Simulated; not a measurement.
# Calculated records

**How much does Bi in W(100), 2x2 scatter?**

The cell holds 72 atoms: 71 W and 1 Bi. Its edges and angles: a = 6.330 Å, b = 6.330 Å, c = 28.483 Å, α = 90.0°, β = 90.0°, γ = 90.0°. It derives from W. Regions: lead, 40 atoms (40 W); scattering region, 32 atoms (31 W and 1 Bi). The structure is stacked along c, and the current runs across the ab planes.

* method: plane-wave DFT, PBE, PAW files; relaxation with the lead's layers held; PAW set soft_1 (and 2 further levels or steps)
* program: unnamed code
* settings of one run: cutoff 420 eV, 4×4×1 k-mesh, Fermi-Dirac occupations, smearing width 0.1 eV, face W(100), defect Bi, site substitutional, lateral cell 2x2, PAW set soft 1
* cost: 3 runs, 18 min in all on 4 threads of Intel Xeon Platinum 8488C (Sapphire Rapids), shared host (the runs of this entry)
* notes: This run has no spin polarisation although its electron count is odd. The program’s warnings: slots ram shed and symmetry narrowed by constraints. Spin-orbit coupling is left out, which matters for Bi and W.
* share of channels that pass, rigid: 0.654
* area resistance, rigid: 0.527 fΩ m²
* resistivity per at.% from the area resistance, times 3/4, rigid: 10.00 µΩ cm
* share of channels that pass, relaxed: 0.645
* area resistance, relaxed: 0.548 fΩ m²
* resistivity per at.% from the area resistance, times 3/4, relaxed: 10.4 µΩ cm

The plane of defects adds 0.55 fΩ m². Scaled to one atomic per cent that is 14 µΩ cm as it stands and 10 with the factor 3/4 for isotropic scattering on a spherical Fermi surface; with the reflection in place of the resistance taken as linear in the density it would be 6.7. These are rough estimates of the dilute value, not bounds. One Bi in each 2x2 cell reflects 36 % of the lead's channels.

[Hosts, paths, dates, database ids (printed as entryN), source tags and the programs' standing remarks are cut or masked in the printed files.]
